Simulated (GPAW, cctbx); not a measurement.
# How far are the atoms of Li2TlAsBr6 from free atoms?

Question: by how much does bonding change the X-ray structure factors of Li2TlAsBr6, how firmly does DFT give the change, and what does a routine refinement make of it?

The cell comes from substitution in a known structure type and wasn't matched to any measured phase. All numbers below are calculated.

**1. Find the equilibrium geometry**

The density hangs on the geometry, so cell and atoms are relaxed first, with the symmetry held. The cutoff is set higher than for the density because stress converges slowly with plane waves.

Settings: GPAW 26.7.0, PBE, 670 eV, 3×3×3 k-points, Fermi–Dirac width 0.05 eV, BFGS to 0.03 eV/Å.

```text
cell
1.0
     0.000000000    5.476000000    5.476000000
     5.476000000    0.000000000    5.476000000
     5.476000000    5.476000000    0.000000000
Tl Br As Li
1 6 1 2
Direct
0.500000000 0.500000000 0.500000000
0.767000000 0.767000000 0.233000000
0.767000000 0.233000000 0.767000000
0.233000000 0.767000000 0.233000000
0.233000000 0.767000000 0.767000000
0.233000000 0.233000000 0.767000000
0.767000000 0.233000000 0.233000000
0.000000000 0.000000000 0.000000000
0.250000000 0.250000000 0.250000000
0.750000000 0.750000000 0.750000000
```

```console
$ OMP_NUM_THREADS=1 mpirun -n 4 gpaw python run.py > gpaw.log
```

```text
BFGS:    0      -26.874862        0.710361
BFGS:    1      -26.911748        0.673589
BFGS:    2      -27.064478        0.418026
BFGS:    3      -27.083875        0.362252
...
BFGS:    6      -27.260488        0.342929
BFGS:    7      -27.298915        0.138910
BFGS:    8      -27.305533        0.016239
cell  8.0993 8.0993 8.0993  60.00 60.00 60.00
volume 375.685 A^3, largest force 0.012 eV/A, largest stress 0.07 GPa
```

The cell moved far, while the k-mesh and basis were chosen for the start, so the final shape may be somewhat biased.

After 8 steps the volume has changed by +14.4 % and the energy by -0.431 eV; the largest stress left is 0.07 GPa. It took 2.7 min on 4 cores of Arm Neoverse V2 (shared host), peak memory 2 GiB.

Relaxed structure: Fm-3m (no. 225), a = 11.4541 Å, b = 11.4541 Å, c = 11.4541 Å, α = 90.00°, β = 90.00°, γ = 90.00°.

```csv
atom,mult.,x,y,z
Tl1,4,1/2,0,0
Br1,24,0,0,0.7678
As1,4,0,0,0
Li1,8,1/4,3/4,3/4
```

**2. The all-electron density**

X-rays see the whole electron density, so the PAW density is rebuilt with its core regions. Subtracting spherical free atoms from the same code cancels the cores and leaves the deformation density Δρ, the part due to bonding.

Settings: PBE, 550 eV, 3×3×3 k-points, Fermi–Dirac width 0.05 eV; primitive cell of 10 atoms.

```console
$ OMP_NUM_THREADS=1 mpirun -n 4 gpaw python run.py > gpaw.log
```

```text
|iter:   1|       0s |  -28.575276 | -0.81 |       |
|iter:   2|       1s |  -28.287803 | -2.48 | -1.11 |
|iter:   3|       3s |  -27.387345 | -1.96 | -1.16 |
...
|iter:   7|       7s |  -27.300032c| -5.71 | -3.03 |
|iter:   8|       9s |  -27.300057c| -6.64 | -3.53 |
|iter:   9|      10s |  -27.300058c| -7.89c| -4.35c|
```

```text
grid (90, 90, 90)  electrons 330.000  moved by bonding 1.826 e
deformation density beyond 0.5 A of the nuclei: max 0.056, min -0.060 e/A^3
atom        x       y       z   Voronoi charge  moment
Tl1    0.5000  0.5000  0.5000      0.178       0.00
Br2    0.7678  0.7678  0.2322     -0.253       0.00
Br3    0.7678  0.2322  0.7678     -0.253       0.00
Br4    0.2322  0.7678  0.2322     -0.253       0.00
Br5    0.2322  0.7678  0.7678     -0.253       0.00
Br6    0.2322  0.2322  0.7678     -0.253       0.00
Br7    0.7678  0.2322  0.2322     -0.253       0.00
As8    0.0000  0.0000  0.0000      0.320       0.00
Li9    0.2500  0.2500  0.2500      0.509       0.00
Li10   0.7500  0.7500  0.7500      0.509       0.00
mean inner potential of superposed free atoms 8.814 V
total magnetic moment 0.000 muB
```

Deformation density in a plane through the shortest contact of the Br atom at the origin, in 0.01 e/Å³ (clipped at ±99); x from -1.6 to 4.3 Å, y from 2.4 down to -2.4 Å:

```text
  1   0   0   0   0   0   0   1   2   2   .   .  -1   3   2   1
  0   0   0   0   0   0   0   0   1   1  -2  -5  -1   1   1   0
  0   0   0   1   1   1   0   0   0   1   4   5   3   1   0   0
  0   0   1   2   3   2   1   0  -1  -1   2   4   1  -1  -1   0
  0   1   1   3   4   2   1   1  -1  -4  -3  -1  -3  -4  -1   1
  0   1  -1   0   .  -2   0   4   1  -4  -1   .  -2  -3   2   3
  1   1  -3   .   .   .  -2   6   3  -2   .   .   .  -1   4   5
  0   1  -1   0   .  -2   0   4   1  -4  -1   .  -2  -3   2   4
  0   1   1   3   4   2   1   1  -1  -4  -3  -1  -3  -4  -1   1
  0   0   1   2   3   2   1   0  -1  -1   2   4   1  -1  -1   0
  0   0   0   1   1   1   0   0   0   1   4   5   3   1   0   0
  0   0   0   0   0   0   0   0   1   1  -2  -5  -1   1   1   0
  1   0   0   0   0   0   0   1   2   2   .   .  -1   3   2   1
```

Atoms in or within 0.15 Å of the plane: Br (0.0, 0.0), As (2.7, 0.0) Å. Dots mark points within about 0.45 Å of a nucleus; large values next to them are atomic features.

Br gains most (-0.25 e) and Li loses most (+0.51 e), as electronegativity suggests. Such charges fall far short of formal ones, since overlapping free atoms already put density on their neighbours. Along the shortest contact from the Br atom at the map's origin, Br–As at 2.66 Å, Δρ is +0.05 e/Å³ at the midpoint and highest, +0.06, 1.19 Å from Br (points within 0.5 Å of a nucleus left out): a modest build-up. At the midpoints of other shortest contacts it is +0.01 (Tl–Br, 3.07 Å) e/Å³. Point values carry grid noise of about 0.01 e/Å³. The run needed 9 iterations, 20 s.

**3. From the density to structure factors**

The Fourier components of Δρ, added to those of the free atoms, give the static X-ray structure factors; the Mott–Bethe relation turns them into the Fourier components V of the potential that fast electrons feel.

```text
static structure factors of the conventional cell: F in electrons, V (Mott-Bethe) in volts
   h  k  l      d  |F| table  |F| free   |F| DFT   change   |V| free  |V| DFT  change %
   1  1  1  6.6130    98.018    97.908    97.862   -0.046     0.018    0.024        -
   0  2  0  5.7271   686.603   686.363   688.589    2.226     3.266    3.043     -6.8
   0  2  2  4.0496   195.839   195.719   192.152   -3.568     0.915    1.094     19.5
   1  3  1  3.4535   205.005   204.858   205.467    0.608     0.615    0.592     -3.6
   2  2  2  3.3065   313.731   313.976   316.039    2.063     2.434    2.366     -2.8
   0  4  0  2.8635  1078.157  1078.556  1079.496    0.940     5.346    5.323     -0.4
   1  3  3  2.6278   295.648   295.558   296.039    0.481     1.051    1.041     -1.0
   0  4  2  2.5612   575.666   575.818   576.197    0.379     2.311    2.304     -0.3
   2  4  2  2.3381   159.599   159.300   160.051    0.751     0.451    0.438     -2.8
   3  3  3  2.2043   376.318   376.326   376.665    0.339     1.376    1.371     -0.4
   1  5  1  2.2043     5.125     4.924     4.892   -0.032     0.362    0.361     -0.1
   0  4  4  2.0248   949.159   949.056   948.384   -0.672     3.947    3.955      0.2
   1  5  3  1.9361    96.635    96.612    96.727    0.115     0.087    0.086     -1.5
   2  4  4  1.9090   505.466   505.266   504.908   -0.358     1.761    1.765      0.2
```

The largest X-ray change is -3.57 e on 022, 1.8 % of |F|. For electrons V goes as (Z − F)/g², so a change of F counts against Z − F, which is small at low angle and wherever the atoms' terms cancel: |V| of 022 moves by +19.5 % (0.92 to 1.09 V) against -1.8 % in |F|. The tabulated Hartree–Fock atoms differ from the free DFT atoms by up to 0.40 e, so the choice of reference atom matters too.

**4. Convergence**

Cutoff and k-mesh: one is changed at a time, to find what the result needs.

| run | ΔF 022 (e) | ΔF 020 (e) | ΔF 222 (e) | q(Br) (e) | moved (e) | time |
| --- | --- | --- | --- | --- | --- | --- |
| 550 eV 3×3×3 | -3.568 | +2.226 | +2.063 | -0.253 | 1.826 | 20 s |
| 250 eV 3×3×3 | -3.588 | +2.206 | +2.086 | -0.253 | 1.863 | 8.1 s |
| 350 eV 3×3×3 | -3.572 | +2.217 | +2.072 | -0.251 | 1.808 | 11 s |
| 750 eV 3×3×3 | -3.567 | +2.225 | +2.062 | -0.251 | 1.825 | 32 s |
| 550 eV 1×1×1 | -4.203 | +2.181 | +3.106 | -0.303 | 2.225 | 8.8 s |
| 550 eV 2×2×2 | -3.603 | +2.217 | +2.120 | -0.256 | 1.840 | 14 s |

Within 0.07 e of the base on all three: 250 eV 3×3×3, 350 eV 3×3×3, 550 eV 2×2×2 and 750 eV 3×3×3. The largest error, 1.043 e, comes with 550 eV 1×1×1. The moved charge is off by up to 22 % among these runs. Times are from shared hosts.

**5. Refining ordinary atoms against data with bonding**

Routine crystallography fits spherical atoms. To see the bias, intensities are simulated from tabulated atoms plus the DFT change ΔF, so that bonding alone can misfit (24596 reflections of the full sphere, merged to the counts below, to 0.4 Å, 1.5 % proportional noise plus counting noise, assumed isotropic U as listed, Δρ smeared by the mean U) and refined with cctbx over different ranges.

| range | data | R1 | GooF | U Tl1 (true 0.0027) | U Br1 (true 0.0038) | U As1 (true 0.0039) | U Li1 (true 0.007) | largest shift (Å) | Δρ max, min (e/Å³) |
| --- | --- | --- | --- | --- | --- | --- | --- | --- | --- |
| all data | 680 | 0.0028 | 0.97 | 0.0027 | 0.0038 | 0.0039 | 0.0070 | 0.0000 | 0.24, -0.26 |
| low resolution, d > 0.84 | 96 | 0.0025 | 1.24 | 0.0027 | 0.0038 | 0.0038 | 0.0076 | 0.0000 | 0.13, -0.16 |
| high order, d < 0.75 | 552 | 0.0028 | 0.92 | 0.0027 | 0.0038 | 0.0039 | 0.0069 | 0.0000 | 0.20, -0.24 |
| occupancies free, d > 0.7 | 154 | 0.0024 | 1.12 | 0.0027 | 0.0038 | 0.0039 | 0.0074 | 0.0001 | 0.14, -0.16 |

With all data GooF is 0.97, so at this noise the bonding hardly shows; the top residual peak lies 0.73 Å from As and 1.93 Å from Br. No U is off by more than 3 s.u. at low resolution. With Tl1 held at 1 and the scale free, the other occupancies refine to Br1 1.000(0.001), As1 1.000(0.002) and Li1 0.998(0.020), within three s.u. of full.

**6. Answer**

Bonding moves 1.83 e in the primitive cell of Li2TlAsBr6 and changes the structure factors of the conventional cell in the table above by at most 3.57 e (022, 1.8 %). The shortest bond, Br–As, has Δρ = +0.05 e/Å³ at its midpoint. Within 0.07 e of the base on all three: 250 eV 3×3×3, 350 eV 3×3×3, 550 eV 2×2×2 and 750 eV 3×3×3. The largest error, 1.043 e, comes with 550 eV 1×1×1. The moved charge is off by up to 22 % among these runs. With all data GooF is 0.97, so at this noise the bonding hardly shows. Limits: static density, frozen cores, no spin–orbit coupling.

[Outputs are excerpts: Python notices, other lines and further rows are left out; steps that failed or that the build refused (PBEsol, TPSS) are not shown.]

[Logs are printed without paths, hosts, clocks, repeated set-up lines and the standing remarks that a program may print on its own settings, such as how far it seeks lower states.]
